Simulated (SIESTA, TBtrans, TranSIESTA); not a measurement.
# Transport through 1 layer of Au in Nb(100), on the host's in-plane sites, first of a series, part 2 of 2

Aim: the trend of the conductance over a series that starts from 1 layer of Au in Nb(100), on the host's in-plane sites. The current runs along the third cell vector; the first and last atoms are layers of the leads.

SIESTA 5.4.2, TranSIESTA 5.4.2 and TBtrans 5.4.2; PBE, numerical atomic orbitals (DZP), PseudoDojo norm-conserving files converted to PSML; Green functions with half-infinite leads (the session's first sound run).

So far, conductance (G₀): step 4 (T(E) at 0 V, 14 atoms, case layers 1) 1.23; step 6 (2 layers of Au in Nb(100), on the host's in-plane sites, case …) 0.961; step 8 (16 atoms, case layers 3) 0.847.

### 10. Transmission at zero bias, 16 atoms, case layers 4

This step: PBE, numerical atomic orbitals (DZP), PseudoDojo norm-conserving files converted to PSML; open system by non-equilibrium Green functions (TBtrans 5.4.2).

File TBT.fdf:

```
TS.Voltage 0 eV
%block TBT.k
  16 0 0 0.0
  0 16 0 0.0
  0 0 1 0.0
%endblock TBT.k
%block TBT.Contour.line
  from -1.02 eV to 1.02 eV
  delta 0.04 eV
  method mid-rule
%endblock TBT.Contour.line
TBT.T.Bulk true
TBT.DOS.Gf true
TBT.T.Eig 0
TBT.Elecs.Eta 0.0001 eV
%include DEV.fdf
```

Launch:

```
OMP_NUM_THREADS=1 mpirun -n 4 tbtrans TBT.fdf > s3.tbt0.out
```

Run time: 90 s. Hardware: 4 MPI ranks of Arm Neoverse V1, shared host; peak memory 0.2 GiB.

One spin. The transmission by energy, zero at the Fermi level:

| energy (eV) | transmission |
| --- | --- |
| -1.000 | 0.461 |
| -0.960 | 0.392 |
| -0.880 | 0.385 |
| -0.840 | 0.374 |
| -0.800 | 0.366 |
| -0.720 | 0.405 |
| -0.680 | 0.442 |
| -0.640 | 0.513 |
| -0.600 | 0.552 |
| -0.560 | 0.542 |
| -0.520 | 0.503 |
| -0.440 | 0.566 |
| -0.400 | 0.648 |
| -0.360 | 0.627 |
| -0.280 | 0.692 |
| -0.240 | 0.757 |
| -0.200 | 0.788 |
| -0.160 | 0.794 |
| -0.120 | 0.775 |
| -0.080 | 0.761 |
| -0.040 | 0.740 |
| 0.000 | 0.715 |
| 0.040 | 0.737 |
| 0.080 | 0.766 |
| 0.120 | 0.740 |
| 0.200 | 0.711 |
| 0.240 | 0.670 |
| 0.280 | 0.643 |
| 0.360 | 0.681 |
| 0.400 | 0.584 |
| 0.440 | 0.535 |
| 0.520 | 0.441 |
| 0.560 | 0.427 |
| 0.640 | 0.411 |
| 0.680 | 0.412 |
| 0.720 | 0.434 |
| 0.800 | 0.471 |
| 0.840 | 0.475 |
| 0.880 | 0.455 |
| 0.960 | 0.414 |
| 1.000 | 0.391 |

The conductance is 0.735 G0, 0.60 times that of the case layers 1. Per area that is a resistance of 0.00194 Ω µm², or 1.42 fΩ m² once the contact resistance of the lead's 2.759 channels (thermal mean) is taken off.

### 11. The junction at zero bias, 18 atoms, case layers 5

This step: PBE, numerical atomic orbitals (DZP), PseudoDojo norm-conserving files converted to PSML; open system by non-equilibrium Green functions (TranSIESTA 5.4.2).

System of this step: 5 layers of Au in Nb(100), on the host's in-plane sites. The cell holds 18 atoms: 13 Nb and 5 Au. Cell: a = 3.320 Å, b = 3.320 Å, c = 29.803 Å, α = 90.0°, β = 90.0°, γ = 90.0°. Regions: left electrode layer, 4 atoms (4 Nb); scattering region, 10 atoms (5 Nb and 5 Au); right electrode layer, 4 atoms (4 Nb). The structure's axis is c.

Changed here: layers 5.

File DEV.fdf:

```
SystemLabel DEV
NumberOfAtoms 18
NumberOfSpecies 2
%block ChemicalSpeciesLabel
  1 41 Nb
  2 79 Au
%endblock ChemicalSpeciesLabel
LatticeConstant 1.0 Ang
%block LatticeVectors
  3.320000 0.000000 0.000000
  0.000000 3.320000 0.000000
  0.000000 0.000000 29.803222
%endblock LatticeVectors
AtomicCoordinatesFormat Ang
%block AtomicCoordinatesAndAtomicSpecies
  0.000000 0.000000 0.830000 1
  1.660000 1.660000 2.490000 1
  0.000000 0.000000 4.150000 1
  1.660000 1.660000 5.810000 1
  0.000000 0.000000 7.470000 1
  1.660000 1.660000 9.130000 1
  0.000000 0.000000 10.782322 2
  1.660000 1.660000 12.426967 2
  0.000000 0.000000 14.071611 2
  1.660000 1.660000 15.716255 2
  0.000000 0.000000 17.360900 2
  1.660000 1.660000 19.013222 1
  0.000000 0.000000 20.673222 1
  1.660000 1.660000 22.333222 1
  0.000000 0.000000 23.993222 1
  1.660000 1.660000 25.653222 1
  0.000000 0.000000 27.313222 1
  1.660000 1.660000 28.973222 1
%endblock AtomicCoordinatesAndAtomicSpecies
XC.Functional GGA
XC.Authors PBE
PAO.BasisSize DZP
PAO.EnergyShift 0.01 Ry
PAO.SplitNorm 0.15
Mesh.Cutoff 300 Ry
ElectronicTemperature 300 K
Spin non-polarized
MaxSCFIterations 200
SCF.MustConverge true
SCF.DM.Tolerance 0.002
SCF.H.Tolerance 0.03 eV
TS.SCF.DM.Tolerance 0.0001
TS.SCF.H.Tolerance 2.205e-04 Ry
SCF.Mixer.Method Pulay
SCF.Mixer.Weight 0.05
SCF.Mixer.History 10
WriteMullikenPop 1
%block kgrid.MonkhorstPack
  8 0 0 0.0
  0 8 0 0.0
  0 0 2 0.0
%endblock kgrid.MonkhorstPack
%block TS.Elecs
  Left
  Right
%endblock TS.Elecs
%block TS.Elec.Left
  HS ELEC.TSHS
  DM-init bulk
  chemical-potential Left
  semi-inf-direction -A3
  electrode-position 1
  bulk true
  Eta 0.0001 eV
  Out-of-core true
  tbt.Out-of-core false
%endblock TS.Elec.Left
%block TS.Elec.Right
  HS ELEC.TSHS
  DM-init bulk
  chemical-potential Right
  semi-inf-direction +A3
  electrode-position end -1
  bulk true
  Eta 0.0001 eV
  Out-of-core true
  tbt.Out-of-core false
%endblock TS.Elec.Right
%block TS.ChemPots
  Left
  Right
%endblock TS.ChemPots
%block TS.ChemPot.Left
  mu V/2
  contour.eq
    begin
      C-Left
      T-Left
    end
%endblock TS.ChemPot.Left
%block TS.Contour.C-Left
  part circle
  from -130.0 eV + V/2 to -10 kT + V/2
  points 40
  method g-legendre
%endblock TS.Contour.C-Left
%block TS.Contour.T-Left
  part tail
  from prev to inf
  points 10
  method g-fermi
%endblock TS.Contour.T-Left
%block TS.ChemPot.Right
  mu -V/2
  contour.eq
    begin
      C-Right
      T-Right
    end
%endblock TS.ChemPot.Right
%block TS.Contour.C-Right
  part circle
  from -130.0 eV - V/2 to -10 kT - V/2
  points 40
  method g-legendre
%endblock TS.Contour.C-Right
%block TS.Contour.T-Right
  part tail
  from prev to inf
  points 10
  method g-fermi
%endblock TS.Contour.T-Right
TS.Elecs.Neglect.Principal true
TS.Contours.Eq.Pole 2.5 eV
%block TS.Contours.nEq
  neq
%endblock TS.Contours.nEq
%block TS.Contour.nEq.neq
  part line
  from -|V|/2 - 5 kT to |V|/2 + 5 kT
  delta 0.02 eV
  method mid-rule
%endblock TS.Contour.nEq.neq
Diag.ParallelOverK true
SaveElectrostaticPotential true
DM.UseSaveDM true
SolutionMethod transiesta
TS.Voltage 0 eV
TS.SCF.dQ.Converge false
TS.Contours.nEq.Eta 0.005 eV
```

Launch:

```
OMP_NUM_THREADS=1 mpirun -n 4 siesta DEV.fdf > s4.scf0.out
```

Wall time 6.7 min (4 MPI ranks); peak memory 1.1 GiB.

The open region is not held to a fixed charge; it ends 0.0079 electron under neutrality, which is small.

### 12. T(E) at 0 V, 18 atoms, case layers 5

This step: PBE, numerical atomic orbitals (DZP), PseudoDojo norm-conserving files converted to PSML; open system by non-equilibrium Green functions (TBtrans 5.4.2).

TBT.fdf is that of step 10.

Launch:

```
OMP_NUM_THREADS=1 mpirun -n 4 tbtrans TBT.fdf > s4.tbt0.out
```

Elapsed: 92 s, on 4 MPI ranks; peak memory 0.24 GiB.

One spin. Transmission against energy, zero at the Fermi level:

| energy (eV) | transmission |
| --- | --- |
| -1.000 | 0.432 |
| -0.960 | 0.435 |
| -0.880 | 0.428 |
| -0.840 | 0.433 |
| -0.800 | 0.443 |
| -0.720 | 0.488 |
| -0.680 | 0.460 |
| -0.640 | 0.484 |
| -0.560 | 0.447 |
| -0.520 | 0.457 |
| -0.440 | 0.489 |
| -0.400 | 0.540 |
| -0.360 | 0.573 |
| -0.280 | 0.663 |
| -0.240 | 0.749 |
| -0.200 | 0.759 |
| -0.160 | 0.781 |
| -0.120 | 0.778 |
| -0.080 | 0.741 |
| -0.040 | 0.742 |
| 0.000 | 0.719 |
| 0.040 | 0.749 |
| 0.080 | 0.679 |
| 0.120 | 0.673 |
| 0.200 | 0.662 |
| 0.240 | 0.631 |
| 0.280 | 0.610 |
| 0.360 | 0.592 |
| 0.400 | 0.629 |
| 0.440 | 0.600 |
| 0.520 | 0.441 |
| 0.560 | 0.370 |
| 0.640 | 0.313 |
| 0.680 | 0.296 |
| 0.720 | 0.285 |
| 0.800 | 0.301 |
| 0.840 | 0.311 |
| 0.880 | 0.326 |
| 0.960 | 0.335 |
| 1.000 | 0.328 |

The conductance is 0.730 G0, 0.59 times that of the case layers 1. Per area that is a resistance of 0.00195 Ω µm², or 1.43 fΩ m² once the contact resistance of the lead's 2.759 channels (thermal mean) is taken off.

### 13. Self-consistent junction, 0 V, 18 atoms, case layers 6

This step: PBE, numerical atomic orbitals (DZP), PseudoDojo norm-conserving files converted to PSML; open system by non-equilibrium Green functions (TranSIESTA 5.4.2).

System of this step: 6 layers of Au in Nb(100), on the host's in-plane sites. The cell holds 18 atoms: 12 Nb and 6 Au. Its edges and angles: a = 3.320 Å, b = 3.320 Å, c = 29.788 Å, α = 90.0°, β = 90.0°, γ = 90.0°. Regions: left electrode layer, 4 atoms (4 Nb); scattering region, 10 atoms (4 Nb and 6 Au); right electrode layer, 4 atoms (4 Nb). The structure's axis is c.

Changed here: layers 6.

Edit DEV.fdf of step 11 so:

```diff
@@ -11,3 +11,3 @@
   0.000000 3.320000 0.000000
-  0.000000 0.000000 29.803222
+  0.000000 0.000000 29.787866
 %endblock LatticeVectors
@@ -26,9 +26,9 @@
   0.000000 0.000000 17.360900 2
-  1.660000 1.660000 19.013222 1
-  0.000000 0.000000 20.673222 1
-  1.660000 1.660000 22.333222 1
-  0.000000 0.000000 23.993222 1
-  1.660000 1.660000 25.653222 1
-  0.000000 0.000000 27.313222 1
-  1.660000 1.660000 28.973222 1
+  1.660000 1.660000 19.005544 2
+  0.000000 0.000000 20.657866 1
+  1.660000 1.660000 22.317866 1
+  0.000000 0.000000 23.977866 1
+  1.660000 1.660000 25.637866 1
+  0.000000 0.000000 27.297866 1
+  1.660000 1.660000 28.957866 1
 %endblock AtomicCoordinatesAndAtomicSpecies
```

Launch:

```
OMP_NUM_THREADS=1 mpirun -n 4 siesta DEV.fdf > s5.scf0.out
```

Run time: 7.1 min. Hardware: 4 MPI ranks; peak memory 1.1 GiB.

The open region is not held to a fixed charge; it ends 0.0066 electron under neutrality, which is small.

### 14. T(E) at 0 V, 18 atoms, case layers 6

This step: PBE, numerical atomic orbitals (DZP), PseudoDojo norm-conserving files converted to PSML; open system by non-equilibrium Green functions (TBtrans 5.4.2).

TBT.fdf is that of step 12.

Launch:

```
OMP_NUM_THREADS=1 mpirun -n 4 tbtrans TBT.fdf > s5.tbt0.out
```

Elapsed: 92 s, on 4 MPI ranks; peak memory 0.21 GiB.

One spin. The transmission by energy, zero at the Fermi level:

energy (eV), transmission and a bar from the least value:
```
   -1.000      0.386 ########
   -0.920      0.391 ########
   -0.800      0.427 ##########
   -0.720      0.468 ############
   -0.600      0.489 #############
   -0.520      0.489 #############
   -0.440      0.547 #################
   -0.320      0.606 ####################
   -0.240      0.750 ############################
   -0.160      0.780 ##############################
   -0.040      0.744 ############################
    0.000      0.718 ##########################
    0.040      0.708 ##########################
    0.160      0.640 ######################
    0.240      0.610 ####################
    0.320      0.581 ###################
    0.440      0.570 ##################
    0.520      0.469 ############
    0.600      0.413 #########
    0.720      0.362 ######
    0.800      0.370 #######
    0.920      0.293 ##
    1.000      0.254
```

The conductance is 0.724 G0, 0.59 times that of the case layers 1. Per area that is a resistance of 0.00196 Ω µm², or 1.45 fΩ m² once the contact resistance of the lead's 2.759 channels (thermal mean) is taken off.

### 15. Side by side

The series side by side:

| case | conductance (G₀) |
| --- | --- |
| layers 1 | 1.227 |
| layers 2 | 0.9613 |
| layers 3 | 0.8469 |
| layers 4 | 0.7346 |
| layers 5 | 0.7297 |
| layers 6 | 0.7245 |

The runs together. The transmission by energy, zero at the Fermi level:

| energy (eV) | layers 1 | layers 2 | layers 3 | layers 4 | layers 5 | layers 6 |
| --- | --- | --- | --- | --- | --- | --- |
| -1.000 | 0.587 | 0.523 | 0.381 | 0.461 | 0.432 | 0.386 |
| -0.920 | 0.611 | 0.501 | 0.385 | 0.400 | 0.437 | 0.391 |
| -0.840 | 0.615 | 0.490 | 0.394 | 0.374 | 0.433 | 0.406 |
| -0.760 | 0.625 | 0.535 | 0.477 | 0.429 | 0.468 | 0.468 |
| -0.680 | 0.621 | 0.594 | 0.470 | 0.442 | 0.460 | 0.433 |
| -0.600 | 0.645 | 0.585 | 0.501 | 0.552 | 0.451 | 0.489 |
| -0.520 | 0.775 | 0.553 | 0.462 | 0.503 | 0.457 | 0.489 |
| -0.440 | 0.928 | 0.680 | 0.491 | 0.566 | 0.489 | 0.547 |
| -0.360 | 1.00 | 0.773 | 0.608 | 0.627 | 0.573 | 0.600 |
| -0.280 | 1.14 | 0.891 | 0.701 | 0.692 | 0.663 | 0.660 |
| -0.200 | 1.25 | 1.02 | 0.798 | 0.788 | 0.759 | 0.753 |
| -0.120 | 1.29 | 1.02 | 0.831 | 0.775 | 0.778 | 0.761 |
| -0.040 | 1.26 | 0.979 | 0.836 | 0.740 | 0.742 | 0.744 |
| 0.000 | 1.22 | 0.955 | 0.833 | 0.715 | 0.719 | 0.718 |
| 0.040 | 1.20 | 0.959 | 0.884 | 0.737 | 0.749 | 0.708 |
| 0.120 | 1.16 | 0.908 | 0.822 | 0.740 | 0.673 | 0.679 |
| 0.200 | 1.05 | 0.823 | 0.837 | 0.711 | 0.662 | 0.619 |
| 0.280 | 0.906 | 0.676 | 0.818 | 0.643 | 0.610 | 0.612 |
| 0.360 | 0.746 | 0.553 | 0.682 | 0.681 | 0.592 | 0.562 |
| 0.440 | 0.666 | 0.491 | 0.584 | 0.535 | 0.600 | 0.570 |
| 0.520 | 0.623 | 0.452 | 0.523 | 0.441 | 0.441 | 0.469 |
| 0.600 | 0.520 | 0.463 | 0.478 | 0.410 | 0.338 | 0.413 |
| 0.680 | 0.568 | 0.447 | 0.446 | 0.412 | 0.296 | 0.373 |
| 0.760 | 0.523 | 0.470 | 0.367 | 0.447 | 0.306 | 0.378 |
| 0.840 | 0.504 | 0.504 | 0.351 | 0.475 | 0.311 | 0.384 |
| 0.920 | 0.520 | 0.436 | 0.309 | 0.471 | 0.325 | 0.293 |
| 1.000 | 0.456 | 0.390 | 0.251 | 0.391 | 0.328 | 0.254 |

### 16. The series

This step: conductance over a series of junctions (SIESTA post-processed).

The members are gathered to read the trend.

The conductance by layers:

| layers | conductance (G0 = 2e²/h, a cell) |
| --- | --- |
| 1.00 | 1.23 |
| 2.00 | 0.961 |
| 3.00 | 0.847 |
| 4.00 | 0.735 |
| 5.00 | 0.730 |
| 6.00 | 0.724 |

### 17. Results

* conductance, layers 1: 1.23 G₀
* conductance, layers 6: 0.724 G₀

What this shows: The conductance goes from 1.23 to 0.724 G0 as the number of layers goes from 1 to 6, falling at every step. In the case layers 1 the junction passes 44 % of what the lead's channels allow. The geometry stands as built, unrelaxed; at zero bias the first case bears forces up to 0.96 eV/Å on atoms away from the electrode layers. The transverse mesh and the energy step were not refined, so the conductance is not shown to be converged. TranSIESTA warns that the electrodes have fewer than the 20 k-points along the current that it recommends. The film keeps the host's in-plane lattice and layer stacking, a strained phase that need not be stable. On a (100) face fcc and bcc stackings are joined by the ratio c/a, 1 for bcc and 1.41 for fcc; the thickest film has 0.99. Spin-orbit coupling is left out. Of the session's 22 records, 8 are not shown: repeated electrode runs and relaxations, cycles of the same form as earlier ones, some side tests of settings, or summaries that rest on unsound runs.

[Logs are printed without paths, hosts, clocks, repeated set-up lines and the standing remarks that a program may print on its own settings, such as how far it seeks lower states.]

[Hosts, paths, dates, database ids (printed as entryN), source tags and the programs' standing remarks are cut or masked in the printed files.]
